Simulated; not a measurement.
# Cd8Se7S (random zinc-blende alloy of CdS and CdSe): gap against volume, fitted and tested on a withheld row

System: Cd8Se7S (random zinc-blende alloy of CdS and CdSe), 32 Cd, 28 Se and 4 S in the cell. Zinc-blende CdS, 2 x 2 x 2 conventional cells, 28 of 32 S sites given to Se at random (x = 0.875), lattice by Vegard's rule (a = 6.045 A); displaced by a Gaussian of 0.02 A. From the study “Scanning the volume in random zinc-blende alloy of CdS and CdSe”.

Method: Kohn-Sham DFT, PBE, PAW set soft_1 (large core), plane waves. One k-point samples the zone, so gaps and level spacings can miss the band edges. The program's warnings: datasets by core. With the ions carried along unrelaxed the modulus tends to lie above the relaxed one. Local and semilocal functionals put gaps too low. Spin–orbit coupling is left out, and it can shift gaps where Se states form a band edge.

The atoms were relaxed once at the start and then carried along with the cell. A modulus read from these rows is that of clamped ions, which lies above the relaxed one where the sites aren't fixed by symmetry.

Computed values, one withheld:

| volume (Å³/atom) | gap (eV) |
| --- | --- |
| 26.502 | 0.7271 |
| 27.331 | 0.6632 |
| 28.159 | 0.6004 |
| 28.987 | 0.5389 |
| 29.815 | ? |
| 30.643 | 0.4207 |
| 31.471 | 0.3640 |

Fit the rows given and predict the gap at volume = 29.815 Å³/atom.

**Law.** While the same band edges bound the gap, it moves smoothly with the deformation; a parabola in u = ln(V/28.987) holds the slope and its change. In symbols, E_g = c0 + c1 u + c2 u², with gap in eV.

**Fit.** Least squares on 6 rows gives c0 = 0.539071, c1 = -2.11645 and c2 = -0.18303.

| volume (Å³/atom) | u | computed | fit | computed − fit |
| --- | --- | --- | --- | --- |
| 26.502 | -0.089627 | 0.7271 | 0.72729 | -0.00019 |
| 27.331 | -0.058826 | 0.6632 | 0.66294 | 0.00026 |
| 28.159 | -0.02898 | 0.6004 | 0.60025 | 0.00015 |
| 28.987 | 0 | 0.5389 | 0.53907 | -0.00017 |
| 30.643 | 0.055557 | 0.4207 | 0.42092 | -0.00022 |
| 31.471 | 0.082219 | 0.3640 | 0.36382 | 0.00018 |

The slope at u = 0 is -2.12 eV per unit of ln V, the volume deformation potential of the gap.

**Prediction.** At volume = 29.815 Å³/atom, u = 0.028164, so the law predicts 0.47932 eV. The computed value is 0.4790 eV, 0.00032 below the prediction (0.1 % of it). The row lies between fitted rows, so this is an interpolation. The miss is 1.6 times the rms residual of the fit, 0.00020.

Measured cost of this study's runs, whether or not they are used above (single point, PBE, Cd8Se7S, 64 atoms, k-mesh 1×1×1, cutoff 420 eV): 7 runs, 25 to 33 s each, on 4 threads of Arm Neoverse V1, shared host.

[Hosts, paths, dates, database ids (printed as entryN), source tags and the programs' standing remarks are cut or masked in the printed files.]

[Scripts of this kind were picked in part by their result: those with far moves, changed bonds, near-zero gaps or large misses at database cells are mostly left out.]
